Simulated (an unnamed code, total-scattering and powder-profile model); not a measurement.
**NaZn2Ga2: G(r) from the structure**

Space group I4/mmm (no. 139), a = 4.2509 Å, c = 11.0316 Å.

```csv
site,atom,x,y,z
4e,Ga,1/2,1/2,0.1144
4d,Zn,1/2,0,1/4
2a,Na,0,0,0
```

A made-up structure: cell and coordinates come from a PBE relaxation of a made-up starting structure.

Simulated PDF in the usual small-box form: Gaussian pair peaks weighted by bi bj/⟨b⟩² (atomic numbers for X-rays), the baseline −4πρ₀r, resolution damping and a Fourier cut at Qmax. Settings: neutron weights, Uiso Ga 0.0071, Zn 0.0077, Na 0.0109 Å², Qmax 40 Å⁻¹, Qdamp 0.02 Å⁻¹, Qbroad 0.01 Å⁻¹, δ₂ 0 Å², r up to 10.0 Å.

Q: Where are the maxima of G(r), and which pairs make the first ones?

| maximum (Å) | G (Å⁻²) | heaviest pairs near it |
| --- | --- | --- |
| 2.59 | 3.8 | Ga–Zn 2.599 Å, 4 per Ga on average; Ga–Ga 2.523 Å, 1 per Ga on average |
| 3.28 | 0.8 | Ga–Na 3.260 Å, 4 per Ga on average |
| 4.25 | 3.0 | Ga–Ga 4.242 to 4.251 Å, 8 per Ga on average; Zn–Zn 4.251 Å, 4 per Zn on average; Ga–Na 4.254 Å, 1 per Ga on average |

Weights bi bj/⟨b⟩² an atom pair: Ga–Ga 1.52, Ga–Zn 1.18, Ga–Na 0.76, Zn–Zn 0.92, Zn–Na 0.59, Na–Na 0.38.

Further pairs under 3.3 Å, not among the heaviest above: Zn–Zn 3.006 Å, 4 per Zn.

Maxima of clear prominence from the shortest distance on, r in Å (G in Å⁻²): 2.59 (3.8), 3.28 (0.8), 4.25 (3.0), 4.97 (3.4), 5.49 (-1.0), 6.24 (4.9), 7.37 (0.8), 7.82 (-1.2), 8.65 (6.9), 9.54 (3.5).

r in Å, G in Å⁻²: 0.90 -0.6, 1.00 -0.6, 1.10 -0.7, 1.20 -0.8, 1.30 -0.8, 1.40 -0.9, 1.50 -0.9, 1.60 -1.0, 1.70 -1.1, 1.80 -1.1, 1.90 -1.2, 2.00 -1.3, 2.10 -1.3, 2.20 -1.3, 2.30 -1.1, 2.40 0.2, 2.50 2.6, 2.60 3.8, 2.70 2.0, 2.80 -0.1, 2.90 -0.4, 3.00 0.0, 3.10 0.3, 3.20 0.6, 3.30 0.8, 3.40 0.5, 3.50 -0.2, 3.60 -1.1, 3.70 -1.9, 3.80 -2.3, 3.90 -2.3, 4.00 -1.8, 4.10 0.1, 4.20 2.5, 4.30 2.7, 4.40 1.1, 4.50 0.4, 4.60 -0.3, 4.70 -1.2, 4.80 -0.3, 4.90 2.4, 5.00 3.2, 5.10 0.6, 5.20 -1.9, 5.30 -2.3, 5.40 -1.5, 5.50 -1.0, 5.60 -1.7, 5.70 -2.6, 5.80 -2.6, 5.90 -1.2, 6.00 0.7, 6.10 2.7, 6.20 4.7, 6.30 4.3, 6.40 1.8, 6.50 0.5, 6.60 0.2, 6.70 0.2, 6.80 0.5, 6.90 0.2, 7.00 -1.1, 7.10 -2.3, 7.20 -1.7, 7.30 0.2, 7.40 0.6, 7.50 -0.7, 7.60 -1.9, 7.70 -1.8, 7.80 -1.2, 7.90 -1.5, 8.00 -1.9, 8.10 -1.9, 8.20 -2.1, 8.30 -2.0, 8.40 0.3, 8.50 3.8, 8.60 6.5, 8.70 6.5, 8.80 3.8, 8.90 1.1, 9.00 -0.7, 9.10 -1.9, 9.20 -2.8, 9.30 -2.4, 9.40 0.3, 9.50 3.2, 9.60 2.9, 9.70 0.5, 9.80 -1.6, 9.90 -3.5, 10.00 -4.6

Partial contributions at the maxima (each with its share of the baseline):

| r (Å) | Ga-Ga | Ga-Zn | Ga-Na | Zn-Zn | Zn-Na | Na-Na |
| --- | --- | --- | --- | --- | --- | --- |
| 2.60 | 0.3 | 4.2 | -0.2 | -0.2 | -0.2 | 0.0 |
| 3.30 | -0.5 | -0.8 | 1.9 | -0.2 | 0.5 | 0.0 |
| 4.25 | 3.2 | -0.9 | 0.1 | 0.7 | -0.3 | 0.2 |
| 4.95 | 0.9 | 3.6 | -0.4 | -0.5 | -0.3 | 0.0 |
| 5.50 | -0.8 | -1.3 | -0.4 | -0.1 | 1.7 | -0.1 |
| 6.25 | 1.8 | 2.5 | -0.2 | 1.0 | -0.4 | 0.2 |
| 7.35 | 1.1 | 0.4 | 0.4 | -0.7 | -0.4 | -0.1 |
| 7.80 | -1.2 | 1.4 | -0.3 | -0.7 | -0.4 | -0.1 |
| 8.65 | 3.6 | 2.2 | -0.6 | 1.5 | 0.0 | 0.3 |
| 9.55 | 1.8 | 1.0 | 0.0 | 0.0 | 0.6 | 0.1 |

Run time: 21 s on 4 threads of Intel Xeon Platinum 8375C at 2.90GHz (Ice Lake), shared host (unnamed code, cell relaxation, PBE, NaZn2Ga2, 5 atoms, k-mesh 9×9×9, cutoff 420 eV).

[Logs are printed without paths, hosts, clocks, repeated set-up lines and the standing remarks that a program may print on its own settings, such as how far it seeks lower states.]

[A formula made up here can match a known compound.]
